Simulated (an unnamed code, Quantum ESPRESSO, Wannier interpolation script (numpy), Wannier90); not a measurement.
# 1T CrSe2 monolayer: anomalous Hall and Nernst conductivities from Wannier functions, part 3 of 3

Wanted: a Wannier model of 1T CrSe2 monolayer with spin–orbit coupling, checked against the run, and its Hall response.

Quantum ESPRESSO and Wannier90; PBE, plane waves, spinors with spin–orbit coupling; Wannier interpolation.

So far. Step 4 (SCF on spinors): The run ends ferromagnetic, in the typed pattern.

## 11. Sums over the zone

Level of this step: Wannier interpolation of PBE plane-wave DFT on spinors with spin-orbit coupling, PseudoDojo norm-conserving fully relativistic potentials; rigid bands, intrinsic parts; majority spin along the axis (Wannier interpolation script (numpy)).

The Berry curvature peaks sharply where spin–orbit coupling splits states near the Fermi energy, so the sum is repeated on finer meshes, and a temperature smooths the occupation step.

A script takes Wannier90's subspace and gauge as they are, with no iterations of its own, and reads the exact spin matrices. Pairs of states closer than 0.02 eV are damped in the spin and orbital sums (the key broadening serves the optics alone). Meshes are rounded to multiples of the Wannier mesh, and the results are averaged over the point group, which imposes its zeros and equalities. The cell holds 16.0 Å along the normal, vacuum included. Logs give S/cm of that cell; tables and results give the sheet's conductance, and components with a current or field along the normal have no meaning. The axis is that of the majority spin, which the programs print as a positive magnetization.

The input, berry.in:

```
seed = w
model = wannier90
reduce_mesh = true
fermi_energy = 0.34786
temperature = 100
threads = 4
electrons = 18
moments = -0.000 0.000 2.463  0.000 -0.000 -0.159  0.000 -0.000 -0.159
meshes = 55 55 1  115 115 1  175 175 1
outer_window = -13.72 21.48
frozen_window = -13.72 3.35
broadening = 0.1
plane = -0.5 -0.5 -0.0  1 0 0  0 1 0
plane_points = 61
node_window = 0.2
node_mesh = 14
```

The run is started by

```bash
> python berry.py berry.in
```

Log:

```text
Wannier interpolation of Berry-phase quantities

 bands 94, functions 28, k-points 25 (5 5 1), neighbours 8
 states in the outer window: 81 to 92; frozen: 23 to 25
 subspace: Omega_I = 30.0164 A^2 [...]; least singular value of the projections 3.65e-01; [...]; share on the trial orbitals 0.9687
 total spread 40.1400 A^2
   n      centre (A)                     spread (A^2)
   1    0.0000    0.0000    7.9950     2.2658
   2    0.0000    0.0000    7.9950     2.4666
   3    0.0000    0.0000    7.9950     0.7342
   4    0.0000    0.0000    7.9950     1.0603
   5    0.0000    0.0000    7.9950     0.7460
   6    0.0000    0.0000    7.9950     0.9056
[...]
sums are averaged over 12 operations of the point group (6 with time reversal)
 Fermi level of the model for 18 electrons at 100 K: 0.3270 eV (-21 meV from the typed one)
 model ready after 1 s

 anomalous Hall conductivity at the Fermi level (S/cm)
   mesh            T = 0: yz          zx          xy    |  T: yz          zx          xy       seconds   points summed
   55   55    1          0.0         0.0       170.7  |         0.0         0.0       173.7       1.1      3025
  115  115    1          0.0         0.0       166.1  |         0.0         0.0       170.0       0.6      1400
  175  175    1          0.0         0.0       169.2  |         0.0         0.0       171.4       1.1      3000
 mesh 55 55 1: spin Hall z:xy x:yz y:zx      -7.4      -3.5      -5.0; orbital     119.8     -38.7     146.8; Nernst   0.000   0.000   0.270
 mesh 115 115 1: spin Hall z:xy x:yz y:zx      -9.0      -3.5      -5.1; orbital     116.4     -38.7     148.7; Nernst   0.000   0.000   0.236
 mesh 175 175 1: spin Hall z:xy x:yz y:zx      -8.9      -3.5      -5.1; orbital     117.3     -38.7     148.0; Nernst   0.000   0.000   0.234
 largest part removed by the averaging on the shifted mesh 55 55 1 (noise of model and mesh): ahc 0, shc 0, ohc 3

 at the Fermi level, T = 100 K: states below 18.000, density of states 2.552 /eV a cell
 anomalous Nernst conductivity yz zx xy (A/(m K)):     0.000     0.000     0.234
 plasma energies xx yy zz (eV):    1.931    1.931    0.000
 spin moment of the model (muB):    0.000    0.000    2.209
 orbital moment about the atoms (muB):   0.0000   0.0000  -0.0325
 spin Hall conductivity ((hbar/e) S/cm); rows current, columns field
   x        15.3        0.0        0.0
             0.0      -15.3       -3.5
             0.0        5.1        0.0
   y         0.0      -15.3        3.5
           -15.3        0.0        0.0
            -5.1        0.0        0.0
   z         0.0       -8.9        0.0
             8.9        0.0        0.0
             0.0        0.0        0.0
 orbital (atom-centred) Hall conductivity ((hbar/e) S/cm); rows current, columns field
   x       155.2        0.0        0.0
             0.0     -155.2      -38.7
             0.0     -148.0        0.0
   y         0.0     -155.2       38.7
          -155.2        0.0        0.0
           148.0        0.0        0.0
   z         0.0      117.3        0.0
          -117.3        0.0        0.0
             0.0        0.0        0.0
[...]
curvature map on 61 x 61 points: largest |Omega| x y z (A^2)        0.2        0.2       47.8

 touching points of neighbouring bands within 0.2 eV: 0 found (0 s; the search isn't exhaustive)
    k (fractional)              lower band  E-EF (eV)  Chern number

 done after 6 s
```

Run time: 5.9 s. Hardware: 4 threads of Arm Neoverse V2, shared host; peak memory 0.19 GiB; 14 s of CPU time.

Counting electrons on the dense mesh moves the Fermi energy by -21 meV from the typed one; the mesh and smearing of the self-consistent run and the miss of the model all enter. All sums of the script use the moved value.

The model follows the run's bands within 1.5 eV of the Fermi energy to 9.3 meV r.m.s. and 40 meV at worst, inside the 50 and 400 meV that were set as limits.

On the meshes from coarse to fine the Hall conductance at 100 K reads 0.717, 0.702 and 0.707 e²/h. The last step changes it by under 1 %, so at the Fermi energy the sum has settled for this model.

On the meshes from coarse to fine the spin Hall component z:xy at 100 K reads -0.031, -0.037 and -0.037 (hbar/e) e²/h. The value is small.

T = 100 K, mesh [175, 175, 1]. The anomalous Hall conductivity, xy by shift of the Fermi energy, zero at the neutral filling:

```
shift of the Fermi energy (eV)  anomalous Hall conductivity, xy (e²/h)
                         -1.50                                    1.24
                         -1.35                                  -0.902
                         -1.20                                  -0.208
                         -1.05                                   -3.27
                         -0.95                                    1.38
                         -0.80                                  -0.607
                         -0.65                                   0.124
                         -0.50                                   0.616
                         -0.35                                   0.475
                         -0.20                                   0.272
                         -0.05                                   0.972
                          0.00                                   0.707
                          0.05                                   0.543
                          0.20                                    0.38
                          0.35                                   0.361
                          0.50                                   0.115
                          0.65                                  -0.328
                          0.80                                  -0.693
                          0.95                                  -0.465
                          1.05                                  -0.135
                          1.20                                  -0.005
                          1.35                                  -0.008
                          1.50                                       0
```

T = 100 K, mesh [175, 175, 1]. The anomalous Nernst conductivity, xy by shift of the Fermi energy, zero at the neutral filling:

```
shift of the Fermi energy (eV)  anomalous Nernst conductivity, xy (nA/K)
                         -1.50                                     -1.76
                         -1.35                                      1.03
                         -1.20                                    -0.483
                         -1.05                                      5.84
                         -0.95                                     -2.27
                         -0.80                                     -1.18
                         -0.65                                    -0.357
                         -0.50                                     0.027
                         -0.35                                     0.037
                         -0.20                                     -1.06
                         -0.05                                     0.622
                          0.00                                     0.374
                          0.05                                     0.253
                          0.20                                    -0.003
                          0.35                                     0.093
                          0.50                                     0.232
                          0.65                                     0.289
                          0.80                                    -0.109
                          0.95                                    -0.229
                          1.05                                    -0.293
                          1.20                                     0.002
                          1.35                                     0.002
                          1.50                                    -0.083
```

Bands and moments of 0 K. Anomalous Nernst conductivity, xy against T:

```
T (K)  anomalous Nernst conductivity, xy (nA/K)
   50                                     0.163
  100                                     0.374
  150                                     0.588
  200                                     0.803
  300                                      1.16
  400                                      1.34
  500                                      1.37
```

T = 100 K, mesh [175, 175, 1]. The spin Hall conductivity, z:xy by shift of the Fermi energy, zero at the neutral filling:

```
shift of the Fermi energy (eV)  spin Hall conductivity, z:xy ((hbar/e) e²/h)
                         -1.50                                         -0.43
                         -1.35                                        -0.221
                         -1.20                                        -0.474
                         -1.05                                        -0.414
                         -0.95                                         -1.03
                         -0.80                                         0.486
                         -0.65                                          0.38
                         -0.50                                         0.244
                         -0.35                                         0.093
                         -0.20                                         0.147
                         -0.05                                        -0.169
                          0.00                                        -0.037
                          0.05                                         0.054
                          0.20                                         0.169
                          0.35                                         0.186
                          0.50                                         0.238
                          0.65                                         0.253
                          0.80                                         0.291
                          0.95                                         0.235
                          1.05                                         0.069
                          1.20                                             0
                          1.35                                        -0.002
                          1.50                                        -0.002
```

The orbital current is built from atom-centred L of all projected shells; its size, and at times its sign, hang on that choice and on the model.

T = 100 K, mesh [175, 175, 1]. Orbital Hall conductivity, z:xy against shift of the Fermi energy, zero at the neutral filling:

shift of the Fermi energy (eV), orbital Hall conductivity, z:xy ((hbar/e) e²/h) and a bar from the least value:
```
    -1.50       1.03 #####################
    -1.35       0.20 ################
    -1.20       0.48 ##################
    -1.05       1.83 ##########################
    -0.95       2.60 ##############################
    -0.80       2.09 ###########################
    -0.65      -0.09 ##############
    -0.50      -2.61 
    -0.35       0.74 ###################
    -0.20       0.76 ###################
    -0.05       0.49 ##################
     0.00       0.48 ##################
     0.05       0.47 ##################
     0.20       0.33 #################
     0.35       0.10 ################
     0.50      -0.08 ###############
     0.65      -0.28 #############
     0.80      -0.55 ############
     0.95      -0.88 ##########
     1.05      -1.04 #########
     1.20      -1.00 #########
     1.35      -0.97 #########
     1.50      -0.95 ##########
```

Sign(Ω) log10(1 + |Ω|/Å²), Ω along z of the filled states over k along [1.0, 0.0, 0.0] and k along [0.0, 1.0, 0.0].

Values, 12 rows by 16 columns, each cell a mean:
```
-0.01 -0.01 -0.01 -0.13 -0.13 -0.09 -0.02 -0.01 -0.01  0.00 -0.01 -0.04 -0.04 -0.01  0.00 -0.01
 0.00 -0.02 -0.57 -0.48  0.01  0.04 -0.34 -0.51 -0.17  0.00 -0.01 -0.02 -0.03 -0.03 -0.02  0.00
-0.08 -0.35 -0.62 -0.15 -0.04 -0.17 -0.11 -0.16 -0.50 -0.38 -0.13 -0.05 -0.03 -0.03 -0.03 -0.04
-0.11 -0.12  0.10 -0.08 -0.03 -0.04 -0.06  0.02 -0.02 -0.07  0.04 -0.12 -0.08 -0.02 -0.02 -0.03
-0.02 -0.27 -0.01 -0.18 -0.11 -0.26 -0.89 -0.82 -0.41 -0.12 -0.16  0.01 -0.29 -0.03  0.00  0.00
-0.01 -0.11 -0.68 -0.06 -0.04 -0.39 -0.74  0.07 -0.36 -0.69 -0.06 -0.03 -0.37 -0.44 -0.01 -0.01
-0.01 -0.01 -0.44 -0.37 -0.03 -0.06 -0.69 -0.36  0.07 -0.74 -0.39 -0.04 -0.06 -0.68 -0.11 -0.01
 0.00  0.00 -0.03 -0.29  0.01 -0.16 -0.12 -0.41 -0.82 -0.89 -0.26 -0.11 -0.18 -0.01 -0.27 -0.02
-0.03 -0.02 -0.02 -0.08 -0.12  0.04 -0.07 -0.02  0.02 -0.06 -0.04 -0.03 -0.08  0.10 -0.12 -0.11
-0.04 -0.03 -0.03 -0.03 -0.05 -0.13 -0.38 -0.50 -0.16 -0.11 -0.17 -0.04 -0.15 -0.62 -0.35 -0.08
 0.00 -0.02 -0.03 -0.03 -0.02 -0.01  0.00 -0.17 -0.51 -0.34  0.04  0.01 -0.48 -0.57 -0.02  0.00
-0.01  0.00 -0.01 -0.04 -0.04 -0.01  0.00 -0.01 -0.01 -0.02 -0.09 -0.13 -0.13 -0.01 -0.01 -0.01
```
Columns: k along [1.0, 0.0, 0.0] from -0.5 to 0.5; rows upwards: k along [0.0, 1.0, 0.0] from -0.5 to 0.5.

## 12. A check by hand

The log gives 171.4 S/cm for a cell 15.99 Å high. A sheet's conductance is that value times the height: 171.4 S/cm × 15.99×10⁻⁸ cm = 2.741×10⁻⁵ S. One quantum is e²/h = 3.874×10⁻⁵ S, so the sheet carries 0.707 e²/h, whatever the vacuum.

## 13. Results

```json
{"state": "ferromagnetic", "anomalous Hall conductivity at 100 K, σ_xy": "0.707 e²/h", "anomalous Nernst conductivity at 100 K, α_xy": "0.374 nA/K", "spin Hall conductivity z:xy (spin:current,field) at 100 K": "-0.037 (hbar/e) e²/h", "Wannier functions": "28, miss along the path 9.3 meV r.m.s. near the Fermi energy"}
```

What this shows: At 100 K the intrinsic Hall conductivity of the sheet is 0.707 e²/h. The spin Hall conductivity z:xy is -0.037 (hbar/e) e²/h. A shift of the Fermi energy by ±0.1 eV moves the largest component between 0.435 and 1.36 e²/h, so doping, disorder or another functional can change it much. The curvature on the map reaches about 48 Å². In the results only the spin Hall component with the spin along the moments is given; where spin–orbit splittings are small, it also hangs on the damping of close pairs (0.02 eV here). Only the intrinsic part is computed; wherever there are carriers, scattering adds side-jump and skew parts of either sign. The typed magnetic state was kept; it was not shown to be the lowest, and a real sample may order otherwise.

[Logs and program files are shortened in this print: banners, set-up blocks, solver, clock and traceback lines can be left out without a mark of their own.]

[Logs are printed without paths, hosts, clocks, repeated set-up lines and the standing remarks that a program may print on its own settings, such as how far it seeks lower states.]

[Hosts, paths, dates, database ids (printed as entryN), source tags and the programs' standing remarks are cut or masked in the printed files.]

[Where a cell is said to come from a database of computed structures, the database is the Materials Project.]

[Lattice constants of own cells that a recipe calls measured were typed without a cited source.]

[This study's Quantum ESPRESSO runs used version 7.5.]
